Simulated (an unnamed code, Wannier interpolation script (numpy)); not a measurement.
**1T MoSSe monolayer: spin Hall conductivity from Wannier functions**

Wanted: a Wannier model of 1T MoSSe monolayer with spin–orbit coupling and its spin Hall conductivity.

Calculated with the unnamed code; PBE, plane waves, spinors with spin–orbit coupling; Wannier interpolation.

## (1) The structure

The cell holds 3 atoms: 1 Mo, 1 S and 1 Se. Cell: a = 3.656 Å, b = 3.656 Å, c = 16.070 Å, α = 90.0°, β = 90.0°, γ = 120.0°. own sheet built from covalent radii, 13 A of vacuum; start for a relaxation. Vacuum lies along c.

 

## (2) Coarse relaxation

The built sheet is only a guess, so atoms and in-plane cell are relaxed first, cheaply: no spin–orbit coupling and a coarse mesh. The height of the cell is held.

Contents of input.yaml:

```yaml
crystal:
  lattice:
    - [3.65638, 0.0, 0.0]
    - [-1.82819, 3.166518, 0.0]
    - [0.0, 0.0, 16.07]
  atoms:
    - { symbol: Mo, position: [0.0, 0.0, 0.50519] }
    - { symbol: S, position: [0.33333333, 0.66666667, 0.59288672] }
    - { symbol: Se, position: [0.66666667, 0.33333333, 0.40192328] }
kpoints:
  mp_grid: { grid: [5, 5, 1] }
scf:
  occupations: { method: fermi_dirac, width: 0.05 }
  max_iter: 100
hamiltonian:
  xc: pbe
relax:
  adjacent_minimum: "off"
  f_tol: 0.05
  max_steps: 40
  cell: { fix: [c, alpha, beta] }
```

Run with:

```sh
$ dft run input.yaml --threads 4 --pin off --max-ram 10240MiB --backend cpu --events-out ev --progress --plain --runs-dir out
```

Numbers of over 12 decimals in the logs are rounded to 6 here.

The program printed:

```text
Engine: dft, x86_64-unknown-linux-gnu
Pseudopotentials: kind: paw
Pseudopotential: Mo, paw, valence charge 14, recommended cutoff 420 eV (normal), Mo.paw
Pseudopotential: S, paw, valence charge 6, recommended cutoff 420 eV (normal), S.paw
Pseudopotential: Se, paw, valence charge 16, recommended cutoff 420 eV (normal), Se.paw
Functional definition: PBE
  parameter kappa = 0.804
[...]
F+E_penalty+E_count = -11328.77741139 eV   max|allowed force component| = 2.401e-2 eV/Å   (the final SCF, on the basis selected at the relaxed cell)
  cell:  # Å, volume = 144.6167 Å³
    - [3.223562, 0, 0]
    - [-1.611781, 2.791686, 0]
    - [0, 0, 16.07]
  atoms:
    - { symbol: Mo, position: [0, 0, 0.505555] }
    - { symbol: S, position: [0.333333, 0.666667, 0.600623] }
    - { symbol: Se, position: [0.666667, 0.333333, 0.393822] }
[key lines of the parts left out:]
SCF converged after 8 iterations
Free energy (F): -11328.777411 eV
Fermi energy:    1.653855 eV
P = ⅓ Tr σ = -0.0436 GPa (-0.436 kbar)
```

It took 4.2 s on 4 threads of Intel Xeon Platinum 8488C (Sapphire Rapids), shared host; peak memory 0.53 GiB.

Step by step:

| step | energy less that of the first step (eV) | largest force component (eV/Å) | pressure (GPa) | volume (Å³) |
| --- | --- | --- | --- | --- |
| 1 | 0.0000 | 1.1391 | -4.84 | 186.06 |
| 2 | -0.3839 | 1.6366 | 0.75 | 168.37 |
| 3 | -0.7137 | 0.2630 | -0.67 | 152.60 |
| 4 | -0.7019 | 0.3400 | 0.94 | 136.60 |
| 5 | -0.7566 | 0.0488 | -0.10 | 145.89 |
| 6 | -0.7579 | 0.0245 | -0.04 | 144.62 |
| 7* | -0.7566 | 0.0240 | -0.04 | 144.62 |

Relaxation steps marked * repeat the geometry before them on a plane-wave basis chosen anew for their cell, so energy and pressure can jump there. Relaxation step 4 was tried and not accepted.

Forces are held to the 6 operations that the run works with; a distortion that breaks them can't arise in this run.

```csv
cell as run,before,after,change
a (Å),3.656,3.224,-11.8 %
b (Å),3.656,3.224,-11.8 %
```

The atoms that moved most (Å, along periodic axes as changes of fractional coordinates times the final cell, across vacuum about the mean position):

| atom | dx | dy | dz | length |
| --- | --- | --- | --- | --- |
| Se3 | 0.000 | 0.000 | -0.130 | 0.130 |
| S2 | 0.000 | 0.000 | 0.124 | 0.124 |
| Mo1 | 0.000 | 0.000 | 0.006 | 0.006 |

Final coordinates:

```xyz
3
Lattice="3.2236 0.0000 0.0000 -1.6118 2.7917 0.0000 0.0000 0.0000 16.0700" Properties=species:S:1:pos:R:3
Mo    0.0000    0.0000    8.1243
S     0.0000    1.8611    9.6520
Se    1.6118    0.9306    6.3287
```

## (3) Relaxation

A finer mesh and a tighter force limit carry the relaxation on; a new start also renews the basis for the changed cell.

Contents of input.yaml:

```yaml
crystal:
  lattice:
    - [3.2235615253, 0.0, 0.0]
    - [-1.6117807626, 2.7916861715, 0.0]
    - [0.0, 0.0, 16.07]
  atoms:
    - { symbol: Mo, position: [0.0, 0.0, 0.5055548194] }
    - { symbol: S, position: [0.3333333333, 0.6666666667, 0.6006234828] }
    - { symbol: Se, position: [0.6666666667, 0.3333333333, 0.3938216979] }
kpoints:
  mp_grid: { grid: [9, 9, 1] }
scf:
  occupations: { method: fermi_dirac, width: 0.05 }
  max_iter: 100
hamiltonian:
  xc: pbe
relax:
  adjacent_minimum: "off"
  f_tol: 0.01
  max_steps: 60
  cell: { fix: [c, alpha, beta] }
```

The program printed:

```text
[...]
Crystal: 3 atoms, lattice volume = 144.617 Å³
Basis set: ecut = 420 eV, 2897 PW (Γ), exchange–correlation on 48×48×216 points (8 copies of the dense FFT grid, shifted against one another)
Bands: 22, of which v1, the nominal top of the filled ones, is band 18 counted from 1 (17 counted from 0)
Symmetry: 6 space group operations
[...]
k-points: 12 of 81 (time reversal used)
[...]
P = ⅓ Tr σ = -0.0017 GPa (-0.017 kbar)
--- Relaxed structure (4 steps of the walk, 4 accepted, 1 SCFs on fresh bases) ---
[...]
cell:  # Å, volume = 144.6151 Å³
    - [3.223544, -2.8867296732270264e-11, 0]
    - [-1.611772, 2.791671, 0]
    - [0, 0, 16.07]
  atoms:
    - { symbol: Mo, position: [0, 2.3540535590807123e-19, 0.504917] }
    - { symbol: S, position: [0.333333, 0.666667, 0.600993] }
    - { symbol: Se, position: [0.666667, 0.333333, 0.394090] }
[key lines of the parts left out:]
SCF converged after 4 iterations
Free energy (F): -11328.767135 eV
Fermi energy:    1.856414 eV
```

Wall time 3.5 s (4 threads); peak memory 0.5 GiB; 12 s of CPU time.

The steps of the relaxation:

```
step  energy less that of the first step (eV)  largest force component (eV/Å)
   1                                   0.0000                          0.3102
   2                                  -0.0022                          0.0606
   3                                  -0.0024                          0.0163
   4                                  -0.0024                          0.0008
  5*                                  -0.0024                          0.0008
```

Relaxation steps marked * repeat the geometry before them on a plane-wave basis chosen anew for their cell, so energy and pressure can jump there.

Forces are held to the 6 operations that the run works with; a distortion that breaks them can't arise in this run.

The atoms that moved most (Å):

```
atom     dx     dy      dz  length
 Mo1  0.000  0.000  -0.010   0.010
  S2  0.000  0.000   0.006   0.006
```

Final coordinates:

```xyz
3
Lattice="3.2235 0.0000 0.0000 -1.6118 2.7917 0.0000 0.0000 0.0000 16.0700" Properties=species:S:1:pos:R:3
Mo    0.0000    0.0000    8.1140
S     0.0000    1.8611    9.6580
Se    1.6118    0.9306    6.3330
```

## (4) Self-consistent run

Without spin–orbit coupling the spin Hall conductivity of a non-magnetic crystal vanishes, so the run uses two-component states. It also sets the energy scale for the windows of the Wannier step. A path through the zone is solved too, as a test for the model.

Contents of input.yaml:

```yaml
crystal:
  lattice:
    - [3.223544096, 0.0, 0.0]
    - [-1.611772048, 2.7916710774, 0.0]
    - [0.0, 0.0, 16.07]
  atoms:
    - { symbol: Mo, position: [0.0, 0.0, 0.5049168241] }
    - { symbol: S, position: [0.3333333333, 0.6666666667, 0.6009927033] }
    - { symbol: Se, position: [0.6666666667, 0.3333333333, 0.3940904727] }
kpoints:
  mp_grid: { grid: [8, 8, 1] }
  band_path:
    path:
      - [0.0, 0.0, 0.0]
      - [0.5, 0.0, 0.0]
      - [0.3333333333, 0.3333333333, 0.0]
      - [0.0, 0.0, 0.0]
    npoints: 15
scf:
  occupations: { method: fermi_dirac, width: 0.05 }
  n_extra_bands: 12
  max_iter: 120
hamiltonian:
  xc: pbe
magnetization:
  noncollinear: true
  spin_orbit: true
output:
  write_bands: true
  eigenvalues: true
checkpoint:
  write: ck
```

The program printed:

```text
[...]
non-collinear run that drives no moment, with spin-orbit: no starting moment large enough to seed its density (crystal.atoms[].spin), no starting occupations that ask for one, no magnetisation constraint and no magnetic field, so the semilocal B_xc is pinned to zero
Crystal: 3 atoms, lattice volume = 144.615 Å³
Basis set: ecut = 420 eV, 2897 PW (Γ)
Bands: 48, of which v1, the nominal top of the filled ones, is band 36 counted from 1 (35 counted from 0)
Symmetry: 6 space group operations + 6 with time reversal
[...]
k-points: 10 of 64 (time reversal used)
Projection manifold: j_resolved (fully-relativistic pseudo-atomic orbitals)
[...]
SCF iter   1: F=—  HF=-11331.396401 eV  |F-HF|=—  |Δ(HF+E_count)|=         —  Δρ=5.12e-2  dr2=6.43e0  dr2_m=0.00e0 (ungated)  ethr=3.10e-3  |M|=0.00e0 ∫|m|=0.00e0 μB  |m|>n=0.0e0 m-floor=0.0e0 τ_xc=0.0e0  β_m=1.00  ⟨swp⟩=11.0  Hψ=2743  notcnv=0  defer=12
[...]
spin=Noncollinear: LDOS preconditioning applied to the charge; magnetization (m_x, m_y, m_z) channels mix plain (no charge-response kernel on spin).
SCF iter   2: F=—  HF=-11330.603473 eV  |F-HF|=—  |Δ(HF+E_count)|=   7.93e-1  Δρ=3.77e-2  dr2=2.85e0  dr2_m=0.00e0 (ungated)  ethr=3.10e-3  |M|=0.00e0 ∫|m|=0.00e0 μB  |m|>n=0.0e0 m-floor=0.0e0 τ_xc=0.0e0  β_m=0.80  ⟨swp⟩=3.0  Hψ=1188  notcnv=0  defer=42
[...]
SCF iter   9: F=-11330.091500 eV  HF=-11330.091500 eV  |F-HF|=3.17e-10  |Δ(HF+E_count)|=   4.62e-9  Δρ=1.58e-6  dr2=4.24e-9  dr2_m=0.00e0 (ungated)  ethr=2.78e-10  |M|=0.00e0 ∫|m|=0.00e0 μB  |m|>n=0.0e0 m-floor=0.0e0 τ_xc=0.0e0  ⟨swp⟩=2.6  Hψ=970  notcnv=0
SCF 1 converged in 9 iterations: F = -11330.091500 eV  dr2 = 4.24e-9
[...]
NSCF: frozen V_eff on 46 k-points
SCF converged after 9 iterations
Magnetization: |M| = 0.0000 μB,  M = (+0.0000, +0.0000, +0.0000) μB
Absolute magnetization: 0.0000 μB (∫|m|)
  site 0: m = (+0.0000, +0.0000, +0.0000) μB, |m| = 0.0000 μB  (R = 1.00 Å)
  site 1: m = (+0.0000, +0.0000, +0.0000) μB, |m| = 0.0000 μB  (R = 1.00 Å)
  site 2: m = (+0.0000, +0.0000, +0.0000) μB, |m| = 0.0000 μB  (R = 1.06 Å)
Free energy (F): -11330.091500 eV
[...]
Internal energy: -11330.083030 eV  (E = F + TS)
E sigma→0 (E₀):  -11330.087265 eV
Entropy (-TS):   -0.008470 eV (-2.823 meV/atom)
Fermi energy:    1.814684 eV
[...]
--- Band table (eV; the first three rows and the last of 10) ---
  k-point 0: bands = [... 32 lower, 1.0416, 1.0416, 1.0613, 1.0613, 2.0161, 2.0161, 2.2552, 2.2552, ... 8 higher]
  k-point 1: bands = [... 32 lower, 0.5520, 0.5766, 0.8685, 0.8700, 2.1114, 2.1418, 2.5398, 2.5559, ... 8 higher]
  k-point 2: bands = [... 32 lower, 0.2520, 0.2765, 0.4552, 0.4634, 2.2355, 2.2452, 2.7529, 2.7618, ... 8 higher]
  k-point 9: bands = [... 32 lower, -1.4670, -1.4371, 1.6550, 1.6723, 2.4950, 2.5159, 2.9334, 2.9761, ... 8 higher]
```

Elapsed: 11 s, on 4 threads; peak memory 0.96 GiB.

The column dr2 measures how far the density is from self-consistency, as an energy; F and HF (Harris–Foulkes) agree once it is small.

Read from the output:

```
Fermi energy : 1.815 eV
```

The run, held to time reversal, converged; its Fermi energy lies at 1.81 eV on this program's zero.

## (5) Topological invariants

The run restarts from the converged density, follows the filled states over planes of the zone, and reads parities where the symmetry of the state allows it.

input.yaml, the sections that differ from step 4:

```yaml
kpoints:
  mp_grid: { grid: [8, 8, 1] }
checkpoint:
  read: ck
output:
  topological_invariants: true
# crystal, scf, hamiltonian, magnetization: as in step 4
```

The program printed:

```text
[...]
Crystal: 3 atoms, lattice volume = 144.615 Å³
Basis set: ecut = 420 eV, 2897 PW (Γ)
Bands: 48, of which v1, the nominal top of the filled ones, is band 36 counted from 1 (35 counted from 0)
Symmetry: 6 space group operations + 6 with time reversal
[...]
k-points: 10 of 64 (time reversal used)
[...]
--- Topological invariants of the lowest 36 bands, as many as the electrons (of this functional, at the state reached) ---
  two sampled axes: the sheet's index is ν = 0
  bands 36 and 37 are separated throughout the plane, as estimated from the states at the SCF's k-points
  smallest direct gap kept (no minimum is searched for): 0.1225 eV, known to 3.4e-4 eV, at k = (0.3346, 0.3346, 0.0000) in reciprocal vectors
  plane       ν
  k3 = 0      0
[key lines of the parts left out:]
Converged-ψ floor refinement (derivative, response, wavefunction or occupation consumer): ⟨swp⟩=7.0  Hψ=3511  notcnv=0
SCF converged after 3 iterations
Magnetization: |M| = 0.0000 μB,  M = (+0.0000, +0.0000, +0.0000) μB
Free energy (F): -11330.091500 eV
Fermi energy:    1.814671 eV
```

The job ended after 14 s (4 threads; peak memory 1.2 GiB).

Planes of the zone:

```
normal   place  result
    b3  centre   ν = 0
```

The Z₂ index is 0: no edge states are protected by time reversal. But these bands overlap the next ones in energy by 0.26 eV, so the system conducts: the index belongs to the lowest 36 bands, and no quantised response follows.

## (6) The Wannier set

The dense sums are done on a tight-binding model made from this coarse mesh. The frozen window covers the Fermi energy, where the model has to be best; the outer window reaches high to give the trial orbitals states to project on.

Trial orbitals: Mo 5s, Mo 4d, S 3s, S 3p, Se 4s and Se 4p (28 spinor functions). The windows are counted from the Fermi energy of the run before: outer to 11.6 eV above it, frozen to 3.0 eV.

Changes to input.yaml since step 5:

```diff
@@ -23,2 +23,12 @@
 output:
-  topological_invariants: true
+  wannier:
+    kmesh: [5, 5, 1]
+    projections:
+      - { species: Mo, l: s, shell: 5 }
+      - { species: Mo, l: d, shell: 4 }
+      - { species: S, l: s, shell: 3 }
+      - { species: S, l: p, shell: 3 }
+      - { species: Se, l: s, shell: 4 }
+      - { species: Se, l: p, shell: 4 }
+    seedname: w
+    disentanglement: { window: [-13.31, 13.43], frozen_window: [-13.31, 4.81] }
```

The program printed:

```text
[...]
Crystal: 3 atoms, lattice volume = 144.615 Å³
Basis set: ecut = 420 eV, 2897 PW (Γ)
Bands: 48, of which v1, the nominal top of the filled ones, is band 36 counted from 1 (35 counted from 0)
Symmetry: 6 space group operations + 6 with time reversal
[...]
k-points: 10 of 64 (time reversal used)
Projection manifold: j_resolved (fully-relativistic pseudo-atomic orbitals)
[...]
SCF iter   3: F=-11330.091500 eV  HF=-11330.091500 eV  |F-HF|=1.02e-10  |Δ(HF+E_count)|=   4.59e-9  Δρ=1.05e-6  dr2=5.95e-10  dr2_m=0.00e0 (ungated)  ethr=2.26e-11  |M|=0.00e0 ∫|m|=0.00e0 μB  |m|>n=0.0e0 m-floor=0.0e0 τ_xc=0.0e0  ⟨swp⟩=1.0  Hψ=1154  notcnv=0
SCF 1 converged in 3 iterations: F = -11330.091500 eV  dr2 = 5.95e-10
[...]
WARN: eigensolver did not converge (k=0): 1 band(s) unlocked after 20 sweeps at ethr=2.40e-12 eV (storage-precision floor; scheduled 1.00e-12 eV) (lowest unlocked band 47, counted from 0; max residual 5.08e-6 eV among the unlocked bands, 5.08e-6 eV over every band; other slots of this pass that fall short are told together in one closing line; warning suppressed until the next SCF loop or pass starts)
WARN: eigensolver did not converge in 4 slots of this pass, the one above among them; of largest residual over every band (k=4): 4 band(s) unlocked (lowest unlocked band 44, counted from 0; max residual 6.52e-4 eV among the unlocked bands, 6.52e-4 eV over every band); of lowest unlocked band (k=4): band 44
the Wannier pass solved 7 of the 25 points of its mesh, and has the states at the others by symmetry: states obtained by the crystal's operations at points that were solved too leave a residual of 2.69e-13 eV (read by the count's bands and the next), within 6.67e-6 eV
[...]
SCF converged after 3 iterations
Magnetization: |M| = 0.0000 μB,  M = (+0.0000, +0.0000, +0.0000) μB
Absolute magnetization: 0.0000 μB (∫|m|)
  site 0: m = (+0.0000, +0.0000, +0.0000) μB, |m| = 0.0000 μB  (R = 1.00 Å)
  site 1: m = (+0.0000, +0.0000, +0.0000) μB, |m| = 0.0000 μB  (R = 1.00 Å)
  site 2: m = (+0.0000, +0.0000, +0.0000) μB, |m| = 0.0000 μB  (R = 1.06 Å)
Free energy (F): -11330.091500 eV
[...]
Internal energy: -11330.083030 eV  (E = F + TS)
E sigma→0 (E₀):  -11330.087265 eV
Entropy (-TS):   -0.008470 eV (-2.823 meV/atom)
Fermi energy:    1.814671 eV
[...]
--- Band table (eV; the first three rows and the last of 10) ---
  k-point 0: bands = [... 32 lower, 1.0416, 1.0416, 1.0613, 1.0613, 2.0161, 2.0161, 2.2552, 2.2552, ... 8 higher]
  k-point 1: bands = [... 32 lower, 0.5520, 0.5765, 0.8685, 0.8700, 2.1114, 2.1418, 2.5398, 2.5558, ... 8 higher]
  k-point 2: bands = [... 32 lower, 0.2520, 0.2764, 0.4552, 0.4634, 2.2355, 2.2452, 2.7529, 2.7618, ... 8 higher]
  k-point 9: bands = [... 32 lower, -1.4671, -1.4371, 1.6550, 1.6723, 2.4950, 2.5159, 2.9334, 2.9761, ... 8 higher]
```

It took 9.2 s on 4 threads; peak memory 0.94 GiB.

The run warns that some states missed the solver's threshold; the test on the path below shows whether that reached the model.

The run wrote the overlaps, projections and energies for the next step.

[end of part 1 of 2]

[Logs and program files are shortened in this print: banners, set-up blocks, solver, clock and traceback lines can be left out without a mark of their own.]

[Logs are printed without paths, hosts, clocks, repeated set-up lines and the standing remarks that a program may print on its own settings, such as how far it seeks lower states.]

[Hosts, paths, dates, database ids (printed as entryN), source tags and the programs' standing remarks are cut or masked in the printed files.]

[Where a cell is said to come from a database of computed structures, the database is the Materials Project.]

[Lattice constants of own cells that a recipe calls measured were typed without a cited source.]
